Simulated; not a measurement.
# I(V) of Fe(100) / 5.5 Å vacuum / Fe(100), part 2 of 2

Aim: the current through Fe(100) / 5.5 Å vacuum / Fe(100) against voltage, with the density solved under bias.

unnamed code; plane-wave DFT, PBE, PAW files, collinear spin; density and current solved under bias between two reservoirs (Landauer), atoms on ideal sites; PAW set soft_1.

So far: The starting structure; Parallel moments.

## 2. Parallel moments (continued)

Curves for up to five of the biases; the window between the two Fermi levels is ±V/2. Transmission per spin, zone mean, spin down against energy, zero at the mean Fermi level; read off at these points:

```
energy (eV)     0 V   0.2 V    0.5 V      1 V
     -0.792       -       -        -  0.00120
     -0.720       -       -        -  0.00141
     -0.648       -       -        -  0.00193
     -0.612       -       -        -  0.00299
     -0.540       -       -  0.00507  0.00267
     -0.468       -       -  0.00611  0.00380
     -0.396       -       -   0.0103   0.0131
     -0.360       -  0.0194   0.0223   0.0134
     -0.288  0.0218  0.0183   0.0216   0.0112
     -0.216  0.0249  0.0317   0.0470  0.00803
     -0.144  0.0275  0.0425   0.0397   0.0144
     -0.108  0.0587  0.0848   0.0228   0.0176
     -0.036  0.0763  0.0377   0.0253   0.0272
      0.000  0.0807  0.0227   0.0399   0.0371
      0.036  0.0991  0.0130   0.0375   0.0438
      0.108  0.0805  0.0442   0.0299   0.0603
      0.144  0.0568  0.0569   0.0263   0.0577
      0.216  0.0638  0.0404   0.0235   0.0507
      0.252  0.0754  0.0588   0.0469   0.0506
      0.288  0.0594  0.0450   0.0861   0.0531
      0.360       -  0.0578   0.0481   0.0370
      0.396       -       -   0.0496   0.0317
      0.468       -       -   0.0521   0.0302
      0.540       -       -   0.0631   0.0806
      0.612       -       -        -   0.0261
      0.648       -       -        -   0.0229
      0.720       -       -        -   0.0173
      0.792       -       -        -   0.0193
```

The open channels of the leads at 0 V, zone mean by energy, zero at the Fermi level:

```
energy (eV)  channels left up  channels_left down  channels right up  channels_right down
     -0.288              2.13                1.29               2.13                 1.29
     -0.252              2.22                1.14               2.22                 1.14
     -0.216              2.24                1.10               2.24                 1.10
     -0.180              2.15                1.06               2.15                 1.06
     -0.144              2.15                1.03               2.15                 1.03
     -0.108              2.13               0.981               2.13                0.981
     -0.072              2.04               0.969               2.04                0.969
     -0.036              2.03               0.883               2.03                0.883
      0.000              1.92               0.870               1.92                0.870
      0.036              1.86               0.870               1.86                0.870
      0.072              1.82               0.833               1.82                0.833
      0.108              1.55               0.821               1.55                0.821
      0.144              1.48               0.821               1.48                0.821
      0.180              1.31               0.883               1.31                0.883
      0.216              1.23               0.907               1.23                0.907
      0.252              1.13               0.883               1.13                0.883
      0.288              1.10               0.895               1.10                0.895
```

Hartree potential energy less that at 0 V, planar mean against z:

```
z (Å)  0.2 V (eV)  0.5 V (eV)  1 V (eV)
    0      9.1e-4     0.00301   0.00796
    2      0.0390      0.0982     0.198
    4      0.0765       0.192     0.385
    6       0.101       0.254     0.509
    8       0.101       0.252     0.505
   10       0.101       0.252     0.505
   12       0.100       0.251     0.504
   14       0.100       0.251     0.503
   16      0.0999       0.250     0.501
   18      0.0995       0.249     0.497
   20      0.0995       0.248     0.493
   22      0.0989       0.246     0.491
   24      0.0989       0.246     0.489
   26      0.0972       0.244     0.488
   28      0.0947       0.236     0.473
   30      0.0968       0.241     0.480
   32      0.0277      0.0710     0.144
   34     -0.0826      -0.206    -0.425
   36     -0.0913      -0.233    -0.479
   38     -0.0957      -0.239    -0.482
   40     -0.0977      -0.243    -0.486
   42     -0.0979      -0.244    -0.488
   44     -0.0980      -0.245    -0.489
   46     -0.0984      -0.246    -0.489
   48     -0.0984      -0.246    -0.490
   50     -0.0986      -0.247    -0.492
   52     -0.0988      -0.247    -0.492
   54     -0.0992      -0.248    -0.494
   56     -0.0992      -0.248    -0.494
   58     -0.0992      -0.248    -0.495
   60     -0.0960      -0.239    -0.476
   62     -0.0632      -0.157    -0.311
   64     -0.0251     -0.0619    -0.122
```

The biased cycles converged, and the potential of a lead differs from one period to the next by at most 42 meV, within some hundredths of an eV as wanted.

By hand: at 1 V the transmission averages 0.0337 per spin between −V/2 and V/2, so I ≈ G0 T V = 7.748×10⁻⁵ S × 0.0337 × 1 V = 2.6e-6 A, against 2.6e-6 A from the program's sum.

## 3. Antiparallel moments

The upper electrode's moments are turned round and all else is kept, so that majority electrons of one side must enter minority states of the other.

Contents of input.yaml:

```yaml
crystal:
  lattice:
    - [2.8665, 0.0, 0.0]
    - [0.0, 2.8665, 0.0]
    - [0.0, 0.0, 65.364]
  atoms:
    - { symbol: Fe, position: [0.0, 0.0, 0.1070925892], spin: 3.0 }
    - { symbol: Fe, position: [0.5, 0.5, 0.1290197968], spin: 3.0 }
    - { symbol: Fe, position: [0.0, 0.0, 0.1509470045], spin: 3.0 }
    - { symbol: Fe, position: [0.5, 0.5, 0.1728742121], spin: 3.0 }
    - { symbol: Fe, position: [0.0, 0.0, 0.1948014197], spin: 3.0 }
    - { symbol: Fe, position: [0.5, 0.5, 0.2167286274], spin: 3.0 }
    - { symbol: Fe, position: [0.0, 0.0, 0.238655835], spin: 3.0 }
    - { symbol: Fe, position: [0.5, 0.5, 0.2605830427], spin: 3.0 }
    - { symbol: Fe, position: [0.0, 0.0, 0.2825102503], spin: 3.0 }
    - { symbol: Fe, position: [0.5, 0.5, 0.3044374579], spin: 3.0 }
    - { symbol: Fe, position: [0.0, 0.0, 0.3263646656], spin: 3.0 }
    - { symbol: Fe, position: [0.5, 0.5, 0.3482918732], spin: 3.0 }
    - { symbol: Fe, position: [0.0, 0.0, 0.3702190808], spin: 3.0 }
    - { symbol: Fe, position: [0.5, 0.5, 0.3921462885], spin: 3.0 }
    - { symbol: Fe, position: [0.0, 0.0, 0.4140734961], spin: 3.0 }
    - { symbol: Fe, position: [0.5, 0.5, 0.4360007038], spin: 3.0 }
    - { symbol: Fe, position: [0.0, 0.0, 0.4579279114], spin: 3.0 }
    - { symbol: Fe, position: [0.0, 0.0, 0.5420720886], spin: -3.0 }
    - { symbol: Fe, position: [0.5, 0.5, 0.5639992962], spin: -3.0 }
    - { symbol: Fe, position: [0.0, 0.0, 0.5859265039], spin: -3.0 }
    - { symbol: Fe, position: [0.5, 0.5, 0.6078537115], spin: -3.0 }
    - { symbol: Fe, position: [0.0, 0.0, 0.6297809192], spin: -3.0 }
    - { symbol: Fe, position: [0.5, 0.5, 0.6517081268], spin: -3.0 }
    - { symbol: Fe, position: [0.0, 0.0, 0.6736353344], spin: -3.0 }
    - { symbol: Fe, position: [0.5, 0.5, 0.6955625421], spin: -3.0 }
    - { symbol: Fe, position: [0.0, 0.0, 0.7174897497], spin: -3.0 }
    - { symbol: Fe, position: [0.5, 0.5, 0.7394169573], spin: -3.0 }
    - { symbol: Fe, position: [0.0, 0.0, 0.761344165], spin: -3.0 }
    - { symbol: Fe, position: [0.5, 0.5, 0.7832713726], spin: -3.0 }
    - { symbol: Fe, position: [0.0, 0.0, 0.8051985803], spin: -3.0 }
    - { symbol: Fe, position: [0.5, 0.5, 0.8271257879], spin: -3.0 }
    - { symbol: Fe, position: [0.0, 0.0, 0.8490529955], spin: -3.0 }
    - { symbol: Fe, position: [0.5, 0.5, 0.8709802032], spin: -3.0 }
    - { symbol: Fe, position: [0.0, 0.0, 0.8929074108], spin: -3.0 }
magnetization:
  spin_polarized: true
kpoints:
  mp_grid: { grid: [7, 7, 1] }
hamiltonian:
  xc: pbe
  pseudopotentials: { kind: paw, paw: { folder: soft_1 } }
scf:
  occupations: { method: fermi_dirac, width: 0.1 }
  max_iter: 80
output:
  current_voltage:
    leads: [[7, 9], [24, 26]]
    bias: [0.2, 0.5, 1.0]
    kmesh: [18, 18]
    de: 0.036
    electrode_ends: [16, 17]
  write_potential: true
  write_density: true
  volumetric_format: npy
```

Command:

```sh
$ dft run input.yaml --threads 4 --pin off --max-ram 15360MiB --backend cpu --events-out ev --progress --plain --runs-dir out
```

Numbers of over 12 decimals in the logs are rounded to 6 here.

The program printed:

```text
Engine: dft, aarch64-unknown-linux-gnu
Pseudopotentials: kind: paw
Pseudopotential: Fe, paw, valence charge 16, recommended cutoff 420 eV (normal), soft_1/Fe.paw
Functional definition: PBE
  parameter kappa = 0.804
  parameter beta = 0.066725
  exchange = pbe_x(kappa = kappa, mu = beta*pi^2/3)
  correlation = pbe_c(beta = beta)
Crystal: 34 atoms, lattice volume = 537.084 Å³
Basis set: ecut = 420 eV, 10511 PW (Γ)
Bands: 388, of which v1, the nominal top of the filled ones, is band 272 counted from 1 (271 counted from 0)
Symmetry: 8 space group operations
Space group: P4mm (ITA 99), of the structure as read, at distance tolerance 8.1e-5 Å
Magnetic group: BNS 123.341 (UNI 1001), of the structure as read, at distance tolerance 8.1e-5 Å
k-points: 10 of 49
Non-local potential: Fe, projectors of the file, l = 0: 3, l = 1: 2, l = 2: 3, l = 3: 1
PAW form: soft (Blöchl's): semilocal exchange-correlation on the pseudo side does not see the compensation charge
PAW one-centre angular grid: Fe, 590 points (default); XC on 64 Gauss nodes
Initial density: superposition of atomic densities (neutral atoms: chi_scale 0, normalization atom)
Starting moments: Σ|m| = 102 μB on 34 of 34 sites
Starting magnetic order: antiferromagnet; an inversion exchanges its spin sublattices: spin-degenerate at every k-point
Initial wavefunctions: pseudopotential atomic-orbital guess
Functional: x = pbe(κ = 0.804, μ = 0.219515), c = pbe(β = 0.066725)
SCF iter   1: F=—  HF=-152331.799245 eV  |F-HF|=—  |Δ(HF+E_count)|=         —  Δρ=6.87e-2 (↑6.87e-2 ↓6.87e-2)  dr2=1.37e2  dr2_m=1.35e1  M=-0.001 μB ∫|m|=81.713 μB  β_m=0.30  ethr=3.10e-3  ⟨swp⟩=6.2  Hψ=31851  notcnv=0  defer=757
Mixer restart at iter 1: flushing history
preconditioner: auto → LDOS  [metal: Δε(μ)=0.003 eV  Ē_g=7.726 eV  σ=0.100 eV  W_gap=0.01  n_scr=196 (ndim 8)  ℏωp=26.4 eV  f_vac=0.219  D(μ)=27.95/eV (n_scr^D=242)]
spin=Collinear: LDOS preconditioning applied to the charge; magnetization (m = ρ↑ − ρ↓) channel mixes plain (no charge-response kernel on spin).
SCF iter   2: F=—  HF=-152312.817774 eV  |F-HF|=—  |Δ(HF+E_count)|=    1.90e1  Δρ=2.27e-2 (↑2.27e-2 ↓2.26e-2)  dr2=1.17e1  dr2_m=1.98e0  M=0.000 μB ∫|m|=86.525 μB  β_m=0.32  ethr=3.10e-3  ⟨swp⟩=3.2  Hψ=13807  notcnv=0  defer=1078
SCF iter   3: F=—  HF=-152322.204035 eV  |F-HF|=—  |Δ(HF+E_count)|=    9.39e0  Δρ=1.53e-2 (↑1.53e-2 ↓1.53e-2)  dr2=2.18e-1  dr2_m=1.06e0  M=-0.004 μB ∫|m|=84.978 μB  β_m=0.40  ethr=2.15e-3  ⟨swp⟩=2.7  Hψ=10095  notcnv=0  defer=1092
SCF iter   4: F=—  HF=-152327.915982 eV  |F-HF|=—  |Δ(HF+E_count)|=    5.71e0  Δρ=9.30e-3 (↑9.26e-3 ↓9.30e-3)  dr2=7.95e-1  dr2_m=3.92e-1  M=0.006 μB ∫|m|=84.497 μB  β_m=0.70  ethr=4.01e-5  ⟨swp⟩=2.8  Hψ=15938  notcnv=0  defer=1100
SCF iter   5: F=—  HF=-152331.006867 eV  |F-HF|=—  |Δ(HF+E_count)|=    3.09e0  Δρ=5.93e-3 (↑5.72e-3 ↓5.93e-3)  dr2=4.38e-1  dr2_m=7.21e-2  M=-0.031 μB ∫|m|=85.043 μB  β_m=0.60  ethr=4.01e-5  ⟨swp⟩=2.3  Hψ=12728  notcnv=0  defer=1086
SCF iter   6: F=—  HF=-152331.589883 eV  |F-HF|=—  |Δ(HF+E_count)|=   5.83e-1  Δρ=3.17e-3 (↑3.13e-3 ↓3.17e-3)  dr2=2.19e-1  dr2_m=6.89e-3  M=0.011 μB ∫|m|=84.910 μB  β_m=0.53  ethr=4.01e-5  ⟨swp⟩=2.4  Hψ=14230  notcnv=0  defer=1088
SCF iter   7: F=—  HF=-152331.668200 eV  |F-HF|=—  |Δ(HF+E_count)|=   7.83e-2  Δρ=6.68e-4 (↑5.95e-4 ↓6.68e-4)  dr2=3.51e-2  dr2_m=7.20e-4  M=-0.000 μB ∫|m|=84.616 μB  β_m=0.54  ethr=4.01e-5  ⟨swp⟩=2.0  Hψ=11713  notcnv=0  defer=1084
SCF iter   8: F=—  HF=-152331.670154 eV  |F-HF|=—  |Δ(HF+E_count)|=   1.95e-3  Δρ=3.95e-4 (↑3.83e-4 ↓3.95e-4)  dr2=1.33e-3  dr2_m=4.57e-4  M=0.006 μB ∫|m|=84.533 μB  β_m=0.62  ethr=6.46e-6  ⟨swp⟩=2.0  Hψ=10322  notcnv=0  defer=1084
SCF iter   9: F=—  HF=-152331.670174 eV  |F-HF|=—  |Δ(HF+E_count)|=   2.00e-5  Δρ=2.23e-4 (↑2.23e-4 ↓2.18e-4)  dr2=5.41e-4  dr2_m=1.28e-4  M=-0.002 μB ∫|m|=84.548 μB  β_m=0.58  ethr=2.45e-7  ⟨swp⟩=3.0  Hψ=14614  notcnv=0  defer=1084
[...]
SCF iter  13: F=—  HF=-152331.670114 eV  |F-HF|=—  |Δ(HF+E_count)|=   5.87e-8  Δρ=1.04e-5 (↑1.03e-5 ↓1.04e-5)  dr2=1.96e-6  dr2_m=2.94e-7  M=-0.000 μB ∫|m|=84.546 μB  β_m=0.52  ethr=1.24e-9  ⟨swp⟩=2.6  Hψ=10954  notcnv=0  defer=1084
SCF iter  14: F=—  HF=-152331.670115 eV  |F-HF|=—  |Δ(HF+E_count)|=   1.37e-7  Δρ=3.87e-6 (↑3.65e-6 ↓3.87e-6)  dr2=3.72e-7  dr2_m=4.39e-8  M=0.000 μB ∫|m|=84.546 μB  β_m=0.55  ethr=3.60e-10  ⟨swp⟩=2.2  Hψ=11310  notcnv=0  defer=1084
SCF iter  15: F=—  HF=-152331.670115 eV  |F-HF|=—  |Δ(HF+E_count)|=   1.25e-7  Δρ=1.89e-6 (↑1.87e-6 ↓1.89e-6)  dr2=8.58e-8  dr2_m=9.37e-9  M=-0.000 μB ∫|m|=84.546 μB  β_m=0.57  ethr=6.84e-11  ⟨swp⟩=2.5  Hψ=12544  notcnv=0  defer=1084
SCF iter  16: F=—  HF=-152331.670115 eV  |F-HF|=—  |Δ(HF+E_count)|=   2.94e-8  Δρ=2.12e-6 (↑2.12e-6 ↓1.92e-6)  dr2=3.27e-7  dr2_m=4.64e-9  M=0.000 μB ∫|m|=84.546 μB  β_m=0.50  ethr=1.58e-11  ⟨swp⟩=2.5  Hψ=13395  notcnv=0  defer=1084
SCF iter  17: F=-152331.670115 eV  HF=-152331.670115 eV  |F-HF|=2.26e-8  |Δ(HF+E_count)|=   3.46e-9  Δρ=6.63e-7 (↑6.63e-7 ↓5.99e-7)  dr2=2.43e-8  dr2_m=5.75e-10  M=-0.000 μB ∫|m|=84.546 μB  ethr=1.58e-11  ⟨swp⟩=12.4  Hψ=42778  notcnv=0
SCF 1 converged in 17 iterations: F = -152331.670115 eV  dr2 = 2.43e-8
[...]
bias +0 V, iteration  1: dr2 2.34e-1 eV, mean Fermi level 12.2660 eV
bias +0 V, iteration  2: dr2 1.20e-1 eV, mean Fermi level 12.2683 eV
bias +0 V, iteration  3: dr2 2.36e-3 eV, mean Fermi level 12.2648 eV
bias +0 V, iteration  4: dr2 4.77e-4 eV, mean Fermi level 12.2683 eV
bias +0 V, iteration  5: dr2 7.06e-4 eV, mean Fermi level 12.2679 eV
bias +0 V, iteration  6: dr2 3.44e-4 eV, mean Fermi level 12.2685 eV
bias +0 V, iteration  7: dr2 1.62e-4 eV, mean Fermi level 12.2678 eV
bias +0 V, iteration  8: dr2 3.07e-5 eV, mean Fermi level 12.2688 eV
[...]
bias +0.5 V, iteration 15: dr2 9.73e-6 eV, mean Fermi level 12.2674 eV
bias +0.5 V, iteration 16: dr2 4.61e-7 eV, mean Fermi level 12.2674 eV
bias +0.5 V, iteration 17: dr2 3.76e-7 eV, mean Fermi level 12.2674 eV
bias +0.5 V, iteration 18: dr2 9.39e-7 eV, mean Fermi level 12.2674 eV
```

Run time: 54 min. Hardware: 4 threads of Arm Neoverse V1, shared host; peak memory 6.7 GiB.

The run was cut off at the time limit after its SCF loop had closed; no result of it is taken.

## 4. Summary of results

| Item | Value |
| --- | --- |
| conductance at 0 V | 5.7e13 S/m² |
| current density at 0.2 V | 7.17e12 A/m² |
| current density at 0.5 V | 1.69e13 A/m² |
| current density at 1 V | 3.19e13 A/m² |
| voltage drop at 1 V | 0.981 V |

The junction passes 3.2e13 A/m² at 1 V and has a conductance of 5.7e13 S/m² at 0 V. With 0.060 G0 per surface cell the junction lies between tunnelling and contact. 98.1 % of the bias falls between the cuts in the two leads at 1 V, the rest at the reservoirs. I/V changes by a factor of 0.89 from 0.2 to 1 V: the curve is close to linear between these voltages. The conductance at 0 V is 1.6 times I/V at 0.2 V: the 0 V transmission averaged over ±0.1 eV is 0.060; the step from there to 0.038 is the change of the transmission under bias. On every other k-point the current differs by up to 17 % (at 0.2 V), so the mesh isn't converged. One magnetic start was tried for each arrangement, and the two spins conduct in parallel without mixing.

[Logs are printed without paths, hosts, clocks, repeated set-up lines and the standing remarks that a program may print on its own settings, such as how far it seeks lower states.]

[Hosts, paths, dates, database ids (printed as entryN), source tags and the programs' standing remarks are cut or masked in the printed files.]
